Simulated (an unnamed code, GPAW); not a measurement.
## Screening of a field by 1T-FeCl2 under 1T-NiSe2, AC

Aim: the dipole that a field along the normal induces in 1T-FeCl2 under 1T-NiSe2, AC.

Calculated with GPAW 26.7.0 and the unnamed code; unnamed-code plane waves; layer without images along its normal, relaxation of atoms and in-plane cell, with D3(BJ) dispersion; PAW set soft_1, in the first sound run; inputs show where later runs differ.

This is a report of a sequence of runs, with most program output left out.

### Step 1. Set-up

The cell holds 6 atoms: 2 Cl, 1 Fe, 2 Se and 1 Ni. Its edges and angles: a = 3.525 Å, b = 3.525 Å, c = 23.513 Å, α = 90.0°, β = 90.0°, γ = 120.0°. Regions: layer 1: 1T-FeCl2, 3 atoms (2 Cl and 1 Fe); layer 2: 1T-NiSe2, 3 atoms (2 Se and 1 Ni). Vacuum lies along c.

### Step 2. Relaxation

Forces are removed first; all later runs use this geometry.

File input.yaml:

```yaml
crystal:
  lattice:
    - [3.525, 0.0, 0.0]
    - [-1.7625, 3.0527395483, 0.0]
    - [0.0, 0.0, 23.5132139106]
  atoms:
    - { symbol: Cl, position: [0.6666666667, 0.3333333333, 0.3402342202] }
    - { symbol: Fe, position: [0.0, 0.0, 0.3864152716], spin: 4.0 }
    - { symbol: Cl, position: [0.3333333333, 0.6666666667, 0.4325963229] }
    - { symbol: Se, position: [0.3333333333, 0.6666666667, 0.5644370833] }
    - { symbol: Ni, position: [0.6666666667, 0.3333333333, 0.6121014315] }
    - { symbol: Se, position: [0.0, 0.0, 0.6597657798] }
  periodic: [true, true, false]
magnetization:
  spin_polarized: true
kpoints:
  mp_grid: { grid: [9, 9, 1] }
hamiltonian:
  xc: pbe
  dispersion: d3bj
  pseudopotentials: { kind: paw, paw: { folder: soft_1 } }
scf:
  occupations: { method: fermi_dirac, width: 0.05 }
relax:
  f_tol: 0.01
  max_steps: 90
  cell: {}
```

The run is started by

```sh
> dft run input.yaml --threads 4 --pin off --max-ram 8192MiB --backend cpu --events-out ev --progress --plain --runs-dir out
```

It took 2.1 min on 4 threads of Intel Xeon Platinum 8488C (Sapphire Rapids), shared host; peak memory 1.1 GiB.

The steps of the relaxation:

```
step  energy less that of the first step (eV)  largest force component (eV/Å)  volume (Å³)
   1                                   0.0000                          2.8647       417.81
   2                                  -0.7098                          1.1127       418.21
   3                                  -1.0412                          1.6484       419.17
   4                                  -1.0489                          0.6418       427.17
   5                                  -1.1410                          0.3323       420.37
   6                                  -1.1737                          0.0964       411.33
   7                                  -1.1762                          0.0537       409.10
   8                                  -1.1768                          0.0299       408.01
   9                                  -1.1769                          0.0024       408.25
 10*                                  -1.1762                          0.0023       408.25
```

Relaxation steps marked * repeat the geometry before them on a plane-wave basis chosen anew for their cell, so energy and pressure can jump there.

The run keeps the 6 symmetry operations that it works with, so distortions that break them were not tested.

```
cell as run  before  after  change
      a (Å)   3.525  3.484  -1.2 %
      b (Å)   3.525  3.484  -1.2 %
```

The atoms that moved most (Å, along periodic axes as changes of fractional coordinates times the final cell, across vacuum about the mean position):

```
atom     dx     dy      dz  length
 Cl1  0.000  0.000  -0.761   0.761
 Se6  0.000  0.000   0.582   0.582
 Fe2  0.000  0.000  -0.444   0.444
 Ni5  0.000  0.000   0.440   0.440
 Se4  0.000  0.000   0.301   0.301
 Cl3  0.000  0.000  -0.118   0.118
```

Final coordinates:

```xyz
6
Lattice="3.4844 0.0000 0.0000 -1.7422 3.0176 0.0000 0.0000 0.0000 38.8264" Properties=species:S:1:pos:R:3
Cl    1.7422    1.0059    7.2386
Fe    0.0000    0.0000    8.6419
Cl    0.0000    2.0117   10.0532
Se    0.0000    2.0117   13.5728
Ni    1.7422    1.0059   14.8329
Se    0.0000    0.0000   16.0955
```

This step gave:

```yaml
free_energy: -23421.8068 eV
smearing_term_ts: 0.02406 eV
magnetization: 3.971 μB
absolute_magnetization: 3.994 μB
site_moments: 0.1595, 3.456, 0.1546, 2.37e-4, 0.001524, 0.001322 μB
symmetry_operations: 6
```

Site moment by atom:

```
atom  site moment (μB)
 Cl1              0.16
 Fe2              3.46
 Cl3              0.15
 Se4              0.00
 Ni5              0.00
 Se6              0.00
```

The relaxation lowered the energy of the cell by 1.18 eV.

### Step 3. Plane waves, PBE

The work function is the vacuum plateau of the electrostatic potential less the Fermi level; a dipole layer lets the two faces have plateaus of their own.

This step: GPAW, PAW setups; slab in vacuum (GPAW 26.7.0).

The cell differs from the one that the last finished run ended in (c 38.826 → 24.857 Å).

File run.py:

```python
import json
import numpy as np
from ase import Atoms
from gpaw import GPAW, PW

slab = Atoms(
    ['Cl', 'Fe', 'Cl', 'Se', 'Ni', 'Se'],
    positions=[
        [1.74222, 1.00587, 8.00000],
        [0.00000, -0.00000, 9.40329],
        [-0.00000, 2.01174, 10.81463],
        [-0.00000, 2.01174, 14.33422],
        [1.74222, 1.00587, 15.59428],
        [-0.00000, -0.00000, 16.85690]],
    cell=[[3.48444, -0.0, -0.0], [-1.74222, 3.01762, 0.0], [-0.0, 0.0, 24.8569]],
    pbc=[True, True, False],
    magmoms=[0.0, 4.0, 0.0, 0.0, 0.0, 0.0])

slab.calc = GPAW(mode=PW(400), xc='PBE', kpts={'size': (9, 9, 1), 'gamma': True},
                 occupations={'name': 'fermi-dirac', 'width': 0.05}, nbands='160%',
                 convergence={'density': 1e-05}, maxiter=200,
                 poissonsolver={'dipolelayer': 'xy'},
                 symmetry={'tolerance': 1e-3}, txt='slab.txt')
result = {}
energy = slab.get_potential_energy()
fermi = slab.calc.get_fermi_level()
v = slab.calc.get_electrostatic_potential().mean((0, 1)) - fermi
n = slab.calc.get_pseudo_density().mean((0, 1))
L = slab.cell[2, 2]
z = np.arange(len(v)) * L / len(v)
low, high = slab.positions[:, 2].min(), slab.positions[:, 2].max()
below, above = np.interp([low - 5.8, high + 5.8], z, v)
slopes = [np.interp(x, z, np.gradient(v, z)) for x in (low - 5.8, high + 5.8)]
eps = np.array([[slab.calc.get_eigenvalues(k, s) for k in range(len(slab.calc.get_ibz_k_points()))]
                for s in range(slab.calc.get_number_of_spins())]) - fermi
top, bottom = eps[eps < 0].max(), eps[eps > 0].min()
dipole = slab.get_dipole_moment()[2]
print(f'energy {energy:.4f} eV, Fermi level {fermi:.4f} eV, dipole {dipole:.5f} e A')
print(f'potential 5.8 A off the faces, from the Fermi level: lower {below:.4f} eV, upper {above:.4f} eV')
print(f'slope of the potential there: lower {slopes[0]:.5f}, upper {slopes[1]:.5f} eV/A')
print(f'nearest levels on the mesh: {top:.4f} and {bottom:.4f} eV')
print('magnetic moment', round(slab.get_magnetic_moment(), 3))
result.update(energy=energy, fermi=fermi, dipole=dipole, below=below, above=above, slopes=slopes, edges=[top, bottom],
              z=z.tolist(), v=v.tolist(), n=n.tolist(), positions=slab.positions.tolist(),
              forces=slab.get_forces(apply_constraint=False).tolist(), moments=slab.get_magnetic_moments().tolist())
json.dump(result, open('result.json', 'w'))
```

The run is started by

```sh
> OMP_NUM_THREADS=1 OPENBLAS_NUM_THREADS=1 python run.py
```

This step gave:

| Quantity | Value |
| --- | --- |
| dipole along the normal | 0.02452 e·Å |
| levels nearest the Fermi level on the mesh | -0.1141, 0.02167 eV from the Fermi level |
| upper work function | 4.929 eV |
| lower work function | 5.351 eV |
| site moments | 0.1004, 3.416, 0.09766, 2.78e-4, 0.001986, 0.001192 μB |
| sum of the site moments | 3.617 μB |

The electrostatic potential energy of an electron (without an applied field's), less the Fermi level, planar mean by z:

z (Å), electrostatic potential energy of an electron (without an applied field's), less the Fermi level, planar mean (eV) and a bar from the least value:
```
      0.0        5.1 ##############################
      0.5        5.4 ##############################
      1.0        5.4 ##############################
      1.5        5.4 ##############################
      2.0        5.4 ##############################
      2.5        5.4 ##############################
      3.0        5.4 ##############################
      3.5        5.4 ##############################
      4.0        5.4 ##############################
      4.5        5.4 ##############################
      5.0        5.3 ##############################
      5.5        5.3 ##############################
      6.0        5.3 ##############################
      6.5        5.1 ##############################
      7.0        3.9 ############################
      7.5       -2.4 ###################
      8.0      -15.1 ##
      8.5       -5.5 ###############
      9.0       -6.8 #############
      9.5      -11.2 #######
     10.0       -4.5 #################
     10.5       -9.5 ##########
     11.0      -12.0 ######
     11.5        1.0 ########################
     12.0        4.3 #############################
     12.5        4.7 #############################
     13.0        3.9 ############################
     13.5        0.7 ########################
     14.0      -10.6 ########
     14.5      -16.7 
     15.0       -6.8 #############
     15.5       -9.3 ##########
     16.0       -7.0 #############
     16.5      -11.6 #######
     17.0      -16.5 
     17.5       -2.2 ####################
     18.0        3.2 ###########################
     18.5        4.5 #############################
     19.0        4.8 #############################
     19.5        4.9 #############################
     20.0        4.9 #############################
     20.5        4.9 #############################
     21.0        4.9 #############################
     21.5        4.9 #############################
     22.0        4.9 #############################
     22.5        4.9 #############################
     23.0        4.9 #############################
     23.5        4.9 #############################
     24.0        4.9 #############################
     24.5        5.0 #############################
```

Table of pseudo valence density, planar mean by z:

```
z (Å)  pseudo valence density, planar mean (e/Å³)
  5.0                                      1.1e-4
  5.5                                      6.0e-4
  6.0                                     0.00306
  6.5                                      0.0180
  7.0                                      0.0964
  7.5                                       0.354
  8.0                                       0.442
  8.5                                       0.458
  9.0                                       0.465
  9.5                                       0.741
 10.0                                       0.388
 10.5                                       0.485
 11.0                                       0.440
 11.5                                       0.245
 12.0                                      0.0539
 12.5                                      0.0201
 13.0                                      0.0478
 13.5                                       0.178
 14.0                                       0.324
 14.5                                       0.307
 15.0                                       0.598
 15.5                                        1.91
 16.0                                       0.934
 16.5                                       0.432
 17.0                                       0.247
 17.5                                       0.265
 18.0                                      0.0802
 18.5                                      0.0192
 19.0                                     0.00447
 19.5                                     0.00106
 20.0                                      2.8e-4
 20.5                                      6.8e-5
```

Site moment by atom:

```
atom  site moment (μB)
 Cl1              0.10
 Fe2              3.42
 Cl3              0.10
 Se4              0.00
 Ni5              0.00
 Se6              0.00
```

Force by atom:

```
atom  x (eV/Å)  y (eV/Å)  z (eV/Å)   size
 Cl1     0.000     0.000    -0.103  0.103
 Fe2     0.000     0.000    -0.038  0.038
 Cl3     0.000     0.000     0.012  0.012
 Se4     0.000     0.000    -0.040  0.040
 Ni5     0.000     0.000     0.032  0.032
 Se6     0.000     0.000     0.138  0.138
```

The potential is flat to 6.5e-5 eV/Å where it is read, so the vacuum is wide enough. The geometry is the other program's minimum (found with a dispersion term); here the largest force on a free atom is 0.14 eV/Å.

### Step 4. In a field

A uniform field along the normal polarises the slab; the atoms stay fixed, so this is the electronic response alone.

run.py, as its differences from that of step 3:

```diff
@@ -4,2 +4,3 @@
 from gpaw import GPAW, PW
+from gpaw.external import ConstantElectricField
 
@@ -22,2 +23,3 @@
                  poissonsolver={'dipolelayer': 'xy'},
+                 external=ConstantElectricField(-0.2, [0, 0, 1]),
                  symmetry={'tolerance': 1e-3}, txt='slab.txt')
```

Numbers from this step:

| Item | Value |
| --- | --- |
| dipole along the normal | -0.09937 e·Å |
| levels nearest the Fermi level on the mesh | -0.1082, 0.01178 eV from the Fermi level |
| site moments | 0.1023, 3.422, 0.09791, 1.08e-4, 0.001436, 0.001060 μB |
| sum of the site moments | 3.625 μB |
| potential below the slab, the applied field's own ramp left out | 4.338 eV from the Fermi level |
| potential above the slab, the applied field's own ramp left out | 6.049 eV from the Fermi level |

The electrostatic potential energy of an electron (without an applied field's), less the Fermi level, planar mean by z:

```
z (Å)  electrostatic potential energy of an electron (without an applied field's), less the Fermi level, planar mean (eV)
  0.0                                                                                                                5.19
  0.5                                                                                                                4.34
  1.0                                                                                                                4.34
  1.5                                                                                                                4.34
  2.0                                                                                                                4.34
  2.5                                                                                                                4.34
  3.0                                                                                                                4.34
  3.5                                                                                                                4.34
  4.0                                                                                                                4.34
  4.5                                                                                                                4.34
  5.0                                                                                                                4.34
  5.5                                                                                                                4.33
  6.0                                                                                                                4.29
  6.5                                                                                                                4.08
  7.0                                                                                                                2.90
  7.5                                                                                                               -3.32
  8.0                                                                                                               -16.0
  8.5                                                                                                               -6.25
  9.0                                                                                                               -7.45
  9.5                                                                                                               -11.8
 10.0                                                                                                               -5.00
 10.5                                                                                                               -9.86
 11.0                                                                                                               -12.2
 11.5                                                                                                               0.792
 12.0                                                                                                                4.21
 12.5                                                                                                                4.67
 13.0                                                                                                                4.04
 13.5                                                                                                               0.917
 14.0                                                                                                               -10.3
 14.5                                                                                                               -16.3
 15.0                                                                                                               -6.30
 15.5                                                                                                               -8.73
 16.0                                                                                                               -6.33
 16.5                                                                                                               -10.8
 17.0                                                                                                               -15.6
 17.5                                                                                                               -1.19
 18.0                                                                                                                4.26
 18.5                                                                                                                5.61
 19.0                                                                                                                5.93
 19.5                                                                                                                6.02
 20.0                                                                                                                6.04
 20.5                                                                                                                6.05
 21.0                                                                                                                6.05
 21.5                                                                                                                6.05
 22.0                                                                                                                6.05
 22.5                                                                                                                6.05
 23.0                                                                                                                6.05
 23.5                                                                                                                6.05
 24.0                                                                                                                6.05
 24.5                                                                                                                5.96
```

Force by atom:

```
atom  x (eV/Å)  y (eV/Å)  z (eV/Å)   size
 Cl1     0.000     0.000    -0.079  0.079
 Fe2     0.000     0.000    -0.074  0.074
 Cl3     0.000     0.000     0.027  0.027
 Se4     0.000     0.000    -0.039  0.039
 Ni5     0.000     0.000     0.035  0.035
 Se6     0.000     0.000     0.136  0.136
```

The dipole is now -0.0994 e Å, against 0.025 in the run without a field.

(Continued in part 2 of 2.)

[Logs are printed without paths, hosts, clocks, repeated set-up lines and the standing remarks that a program may print on its own settings, such as how far it seeks lower states.]

[Hosts, paths, dates, database ids (printed as entryN), source tags and the programs' standing remarks are cut or masked in the printed files.]
